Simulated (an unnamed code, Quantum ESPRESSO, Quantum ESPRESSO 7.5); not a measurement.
## honeycomb ZnS, 1 layer: biaxial strain by an ASE script

Wanted: deformation of the bands of honeycomb ZnS, 1 layer, driven from Python.

Calculated with Quantum ESPRESSO 7.5; plane-wave DFT, PBE, GBRV ultrasoft pseudopotentials (geometry by the unnamed code with PAW datasets; geometry under PBE).

Report form: the programs' logs are mostly left out.

## (1) Set-up

The cell holds 2 atoms: 1 S and 1 Zn. Cell: a = 3.890 Å, b = 3.890 Å, c = 15.000 Å, α = 90.0°, β = 90.0°, γ = 120.0°. It derives from ZnS. Vacuum lies along c.

This sheet is a model structure: its symmetry is held, and its stability is not tested here.

## (2) Relaxation with the unnamed code

A relaxation in the unnamed code fixes the structure of this slab for the runs on it.

Input file input.yaml:

```yaml
crystal:
  lattice:
    - [3.89, 0.0, 0.0]
    - [-1.945, 3.3688388207, 0.0]
    - [0.0, 0.0, 15.0]
  atoms:
    - { symbol: S, position: [0.6666666667, 0.3333333333, 0.5] }
    - { symbol: Zn, position: [0.3333333333, 0.6666666667, 0.5] }
kpoints:
  mp_grid: { grid: [12, 12, 1] }
hamiltonian:
  xc: pbe
scf:
  occupations: { method: fermi_dirac, width: 0.05 }
  convergence: { dr2_threshold: 1.0e-08 }
efield:
  axis: 3
  dipole_correction: true
  ramp_position: 0.97
  ramp_width: 0.04
relax:
  f_tol: 0.01
  cell: { fix: [c, alpha, beta] }
output:
  write_potential: true
  write_density: true
  volumetric_format: npy
```

Launch:

```bash
$ dft run input.yaml --threads 2 --pin off --max-ram 4096MiB --backend cpu --events-out ev --progress --plain --runs-dir out
```

Elapsed: 6.5 s, on 2 threads of Arm Neoverse V2, shared host; peak memory 0.4 GiB.

Little changed from the start: no atom moved by 0.005 Å and no cell edge by 0.1 %.

Numbers from this step:

| Quantity | Value |
| --- | --- |
| free energy | -4222.2815 eV |
| Fermi energy | -2.467 eV |
| gap by band count | 2.545 eV |
| symmetry operations | 6 |
| dipole along the normal | -4.25e-7 e·Å |
| vacuum level at the upper face over a Fermi level inside the gap | 4.749 eV |
| vacuum level at the lower face over a Fermi level inside the gap | 4.749 eV |

## (3) The script

Under ESM bc1 levels count from the vacuum, or from the mean of the two vacuum levels where the sheet has a dipole, so band edges at unlike strains can be compared.

Level of this step: plane-wave DFT, PBE, GBRV ultrasoft pseudopotentials (Quantum ESPRESSO 7.5).

Input file run.py:

```python
import json
import numpy as np
from ase import Atoms
from ase.calculators.espresso import Espresso, EspressoProfile

profile = EspressoProfile(command='mpirun -n 2 pw.x -nk 2', pseudo_dir='../pseudo')
pseudopotentials = {'S': 's_pbe_v1.4.uspp.F.UPF', 'Zn': 'zn_pbe_v1.uspp.F.UPF'}
system = {'ecutwfc': 40, 'ecutrho': 200, 'occupations': 'smearing', 'smearing': 'fd', 'degauss': 0.002}


def calculator(name, kpts, **extra):
    data = dict(control=dict(tprnfor=True, verbosity='high', disk_io='none'),
                system=system | extra,
                electrons=dict(conv_thr=1e-09, mixing_beta=0.4, mixing_mode='plain',
                               electron_maxstep=100))
    return Espresso(profile=profile, directory=name, pseudopotentials=pseudopotentials, kpts=kpts, input_data=data)


def centre(atoms):
    z = atoms.positions[:, 2]
    atoms.positions[:, 2] -= (z.max() + z.min()) / 2  # ESM wants the slab about z = 0
    return atoms

sheet = Atoms(
    ['S', 'Zn'],
    scaled_positions=[
        [0.6666666667, 0.3333333333, 0.4999998507],
        [0.3333333333, 0.6666666667, 0.5000001493]],
    cell=[
        [3.888158605350, 0.000000000000, 0.000000000000],
        [-1.944079302675, 3.367244126176, 0.000000000000],
        [0.000000000000, 0.000000000000, 15.000000000000]],
    pbc=True)

rows = []
for strain in [-0.03, -0.015, 0.0, 0.015, 0.03]:
    atoms = sheet.copy()
    atoms.set_cell(sheet.cell.array * [[1 + strain], [1 + strain], [1]], scale_atoms=True)
    atoms = centre(atoms)
    atoms.calc = calculator(f's{strain:+.3f}', (12, 12, 1), assume_isolated='esm', esm_bc='bc1', nbnd=17)
    energy = atoms.get_potential_energy()
    levels = np.array([atoms.calc.get_eigenvalues(kpt=i) for i in range(len(atoms.calc.get_ibz_k_points()))])
    top, bottom = levels[:, 12].max(), levels[:, 13].min()
    direct = (levels[:, 13] - levels[:, 12]).min()
    rows.append([strain, energy, top, bottom, direct])
    print(f'strain {strain:+.3f}: E = {energy:.5f} eV, valence top {top:.3f}, conduction bottom {bottom:.3f}, '
          f'gap {bottom - top:.3f}, least direct gap {direct:.3f} eV')

x, energy, top, bottom, direct = np.array(rows).T
area = np.linalg.norm(np.cross(*sheet.cell[:2]))
stiffness = np.polyfit(x, energy, 2)[0] / area * 16.0218  # C11 + C12, heights clamped
print(f'valence and conduction edges move by {np.polyfit(x, top, 1)[0]:.2f} and {np.polyfit(x, bottom, 1)[0]:.2f} eV per unit biaxial strain')
print(f'C11 + C12 with clamped heights: {stiffness:.1f} N/m')
json.dump(dict(rows=rows, stiffness=stiffness), open('result.json', 'w'))
```

Launch:

```bash
$ OMP_NUM_THREADS=1 python run.py
```

Read from the output:

- biaxial stiffness: 90.19 N/m

The band edge from the vacuum level by biaxial strain:

```
biaxial strain (%)  valence top (eV)  conduction bottom (eV)
             -3.00             -5.84                   -2.96
             -1.50             -5.95                   -3.24
              0.00             -6.06                   -3.51
              1.50             -6.14                   -3.77
              3.00             -6.14                   -4.02
```

Gap against biaxial strain:

```
biaxial strain (%)  on the mesh (eV)  least direct (eV)
             -3.00              2.87               2.87
             -1.50              2.71               2.71
              0.00              2.55               2.55
              1.50              2.37               2.38
              3.00              2.12               2.21
```

The energy over the lowest by biaxial strain:

```
biaxial strain (%)  energy over the lowest (meV)
             -3.00                          73.7
             -1.50                          17.7
              0.00                             0
              1.50                          15.3
              3.00                          58.8
```

## (4) The script: PBEsol, GBRV ultrasoft

Level of this step: plane-wave DFT, PBEsol, GBRV ultrasoft pseudopotentials (Quantum ESPRESSO 7.5).

run.py is the input of step 3 with these lines changed:

```diff
@@ -6,3 +6,3 @@
 profile = EspressoProfile(command='mpirun -n 2 pw.x -nk 2', pseudo_dir='../pseudo')
-pseudopotentials = {'S': 's_pbe_v1.4.uspp.F.UPF', 'Zn': 'zn_pbe_v1.uspp.F.UPF'}
+pseudopotentials = {'S': 's_pbesol_v1.4.uspp.F.UPF', 'Zn': 'zn_pbesol_v1.uspp.F.UPF'}
 system = {'ecutwfc': 40, 'ecutrho': 200, 'occupations': 'smearing', 'smearing': 'fd', 'degauss': 0.002}
```

Launch:

```bash
$ OMP_NUM_THREADS=1 python run.py
```

Numbers from this step:

| Quantity | Value |
| --- | --- |
| biaxial stiffness | 85.99 N/m |

Band edge from the vacuum level against biaxial strain:

```
biaxial strain (%)  valence top (eV)  conduction bottom (eV)
             -3.00             -5.92                   -3.10
             -1.50             -6.04                   -3.38
              0.00             -6.14                   -3.65
              1.50             -6.20                   -3.91
              3.00             -6.20                   -4.16
```

Table of gap by biaxial strain:

```
biaxial strain (%)  on the mesh (eV)  least direct (eV)
             -3.00              2.82               2.82
             -1.50              2.66               2.66
              0.00              2.49               2.49
              1.50              2.29               2.32
              3.00              2.04               2.15
```

Energy over the lowest against biaxial strain:

```
biaxial strain (%)  energy over the lowest (meV)
             -3.00                          24.0
             -1.50                             0
              0.00                          12.8
              1.50                          57.0
              3.00                           128
```

## (5) The script, with ecutwcf = 40

Another try, with an input changed as a hurried user might.

Level of this step: plane-wave DFT, PBE, GBRV ultrasoft pseudopotentials (Quantum ESPRESSO 7.5).

run.py is the input of step 3 with these lines changed:

```diff
@@ -7,3 +7,3 @@
 pseudopotentials = {'S': 's_pbe_v1.4.uspp.F.UPF', 'Zn': 'zn_pbe_v1.uspp.F.UPF'}
-system = {'ecutwfc': 40, 'ecutrho': 200, 'occupations': 'smearing', 'smearing': 'fd', 'degauss': 0.002}
+system = {'ecutwfc': 40, 'ecutrho': 200, 'occupations': 'smearing', 'smearing': 'fd', 'degauss': 0.002, 'ecutwcf': 40}
 
@@ -14,3 +14,3 @@
                 electrons=dict(conv_thr=1e-09, mixing_beta=0.4, mixing_mode='plain',
-                               electron_maxstep=100))
+                               electron_maxstep=60))
     return Espresso(profile=profile, directory=name, pseudopotentials=pseudopotentials, kpts=kpts, input_data=data)
@@ -35,3 +35,3 @@
 rows = []
-for strain in [-0.03, -0.015, 0.0, 0.015, 0.03]:
+for strain in [-0.03, -0.015, 0.0]:
     atoms = sheet.copy()
```

Launch:

```bash
$ OMP_NUM_THREADS=1 python run.py
```

The input was rejected at the start.

A key was misspelt on purpose.

The namelist reader stops at a key that the namelist doesn't hold; the line has to be put right or, where the proper key already stands in the input, deleted.

## (6) The arithmetic

Under equal strain ε in the plane, E = A (C11 + C12) ε². From the points at ±1.5 %: d²E/dε² = (17.69 + 15.27 − 2 × 0.00) meV / 0.015² = 146 eV, and 146/(2 × 13.092 Å²) × 16.02 = 90 N/m.

## (7) Outcome

| Property | Result |
| --- | --- |
| C11 + C12, heights clamped, PBE, GBRV ultrasoft | 90 N/m |
| gap on the mesh at zero strain, PBE, GBRV ultrasoft | 2.55 eV |
| valence top below the vacuum at zero strain, PBE, GBRV ultrasoft | 6.06 eV |
| shift of the conduction bottom per unit biaxial strain, PBE, GBRV ultrasoft | -17.7 eV |
| C11 + C12, heights clamped, PBEsol, GBRV ultrasoft | 86 N/m |
| gap on the mesh at zero strain, PBEsol, GBRV ultrasoft | 2.49 eV |
| valence top below the vacuum at zero strain, PBEsol, GBRV ultrasoft | 6.14 eV |
| shift of the conduction bottom per unit biaxial strain, PBEsol, GBRV ultrasoft | -17.7 eV |

The sheet's biaxial stiffness comes to 90 N/m and its gap at zero strain to 2.55 eV (PBE, GBRV ultrasoft). From −3 % to +3 % the gap on the mesh goes from 2.87 to 2.12 eV; it is direct at some strains and indirect at others. The valence top bends along the series, so the script's straight-line slope describes it poorly. Zero strain is the PBE cell; under PBEsol the energy is lowest near -1.3 %, so its stiffness is taken away from its own minimum. Semilocal gaps are too small.

[Logs are printed without paths, hosts, clocks, repeated set-up lines and the standing remarks that a program may print on its own settings, such as how far it seeks lower states.]

[Hosts, paths, dates, database ids (printed as entryN), source tags and the programs' standing remarks are cut or masked in the printed files.]

[Maps of the electrostatic potential energy from the unnamed code leave out the sawtooth potential of an applied field or a dipole correction, so their vacuum need not be flat; planar profiles and work functions include it.]
